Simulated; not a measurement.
## 1T-CdCl2 monolayer: gap against applied field, fitted and tested on a withheld row

System: 1T-CdCl2 monolayer, 2 Cl and 1 Cd in the cell. Cell as run: a = 3.848, b = 3.848, c = 20.911 Å, angles 90.0, 90.0, 120.0°, 3 atoms. From the study “1T-CdCl2 monolayer in a perpendicular field”.

Method: plane-wave DFT, PBE-D3(BJ), built-in PAW; response to a field along the normal, atoms held. Semilocal functionals give gaps that are too small, and excitons are not included. The field series itself is without spin-orbit coupling.

The smaller of the gaps on the path and on the k-mesh, counted as 0 under 0.03 eV; in a wide-gap layer a fall can come from a state in the tilted vacuum.

Computed values, one withheld:

```
applied field (V/Å)  gap (eV)
              -0.25    3.9539
              -0.03    3.9654
                  0    3.9655
               0.03    3.9654
               0.15         ?
               0.25    3.9539
```

Fit the rows given and predict the gap at applied field = 0.15 V/Å.

**Law.** A field shifts band edges to first order where they sit on different layers and to second order through mixing, so the gap is fitted as a parabola in the field. In symbols, E_g = c0 + c1 F + c2 F², with gap in eV.

**Fit.** Least squares on 5 rows gives c0 = 3.96554, c1 = 0 and c2 = -0.186313.

```
applied field (V/Å)  computed      fit  computed − fit
              -0.25    3.9539  3.95390         0.00000
              -0.03    3.9654  3.96537         0.00003
                  0    3.9655  3.96554        -0.00004
               0.03    3.9654  3.96537         0.00003
               0.25    3.9539  3.95390         0.00000
```

The linear term is 0 eV per V/Å and the quadratic one -0.186 eV per (V/Å)².

**Prediction.** At applied field = 0.15 V/Å the law predicts 3.96135 eV. The computed value is 3.9613 eV, within one unit of its last digit of the prediction. The row lies between fitted rows, so this is an interpolation. The miss is of the size of the rounding of the printed values.

Wall times in the study that this comes from, which may hold more runs than are used here (PBE-D3(BJ), CdCl2, 3 atoms, k-mesh 12×12×1, cutoff 420 eV), all on 2 threads of Arm Neoverse V1, shared host:

| run | runs | wall time |
| --- | --- | --- |
| SCF, bands and DOS | 2 | 20 s each |
| SCF and bands | 4 | 12 s each |

[Logs are printed without paths, hosts, clocks, repeated set-up lines and the standing remarks that a program may print on its own settings, such as how far it seeks lower states.]

[Hosts, paths, dates, database ids (printed as entryN), source tags and the programs' standing remarks are cut or masked in the printed files.]

[Maps of the electrostatic potential energy from the program leave out the sawtooth potential of an applied field or a dipole correction, so their vacuum need not be flat; planar profiles and work functions include it.]
